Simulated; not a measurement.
# 1T-MnBrI monolayer: dipole of the cell against applied field, fitted and tested on a withheld row

System: 1T-MnBrI monolayer, 1 I, 1 Mn and 1 Br in the cell. Cell as run: a = 3.935, b = 3.935, c = 21.139 Å, angles 90.0, 90.0, 120.0°, 3 atoms. From the study “1T-MnBrI monolayer in a perpendicular field”.

Method: plane-wave DFT, LDA+U, built-in PAW; response to a field along the normal, atoms held. The program's warnings: stability check not made and xc potential rough in thin density. Semilocal functionals give gaps that are too small, and excitons are not included. Spin-orbit coupling is left out, which matters for the bands of elements this heavy.

The table, with one value held back:

```
applied field (V/Å)  dipole of the cell (e·Å)
               -0.2                         ?
               -0.1                   -0.0459
                  0                   -0.0094
                0.1                    0.0271
                0.2                    0.0636
               0.35                    0.1184
```

Choose a law, fit it, and give the withheld dipole of the cell (applied field = -0.2 V/Å).

**Law.** In a weak field the induced dipole is proportional to the field, so the points should lie on a straight line whose intercept is the permanent dipole. In symbols, p = c0 + c1 F, with dipole of the cell in e·Å.

**Fit.** Least squares on 5 rows: the means are 0.11 for F and 0.03076 for the value; the sums about the means are Sxx = 0.122 and Sxy = 0.044542. So c1 = Sxy/Sxx = 0.365098 and c0 = 0.03076 − c1 × 0.11 = -0.0094008.

```csv
applied field (V/Å),computed,fit,computed − fit
-0.1,-0.0459,-0.04591,0.00001
0,-0.0094,-0.00940,0.00000
0.1,0.0271,0.02711,-0.00001
0.2,0.0636,0.06362,-0.00002
0.35,0.1184,0.11838,0.00002
```

The slope, 0.365 e Å²/V, is the response of the cell; times 14.40 eV Å it is a polarisability volume α of 5.26 Å³. Over the cell's area of 13.41 Å², 4πα/A = 4.93 Å, which in a slab model is d (1 − 1/ε).

**Prediction.** At applied field = -0.2 V/Å the law predicts -0.08242 e·Å. The computed value is -0.0824 e·Å, within one unit of its last digit of the prediction. The row lies beyond the fitted rows, so this is an extrapolation. The miss is of the size of the rounding of the printed values.

Measured cost of this study's runs, whether or not they are used above (LDA+U, spin-polarised, MnIBr, 3 atoms, k-mesh 18×18×1, cutoff 420 eV), all on 4 threads of Intel Xeon Platinum 8259CL at 2.50GHz (Skylake/Cascade Lake), shared host:

| run | runs | wall time |
| --- | --- | --- |
| SCF, bands and DOS | 2 | 65 s each |
| SCF and bands | 4 | 50 to 54 s each |

[Logs are printed without paths, hosts, clocks, repeated set-up lines and the standing remarks that a program may print on its own settings, such as how far it seeks lower states.]

[Hosts, paths, dates, database ids (printed as entryN), source tags and the programs' standing remarks are cut or masked in the printed files.]

[Maps of the electrostatic potential energy from the program leave out the sawtooth potential of an applied field or a dipole correction, so their vacuum need not be flat; planar profiles and work functions include it.]
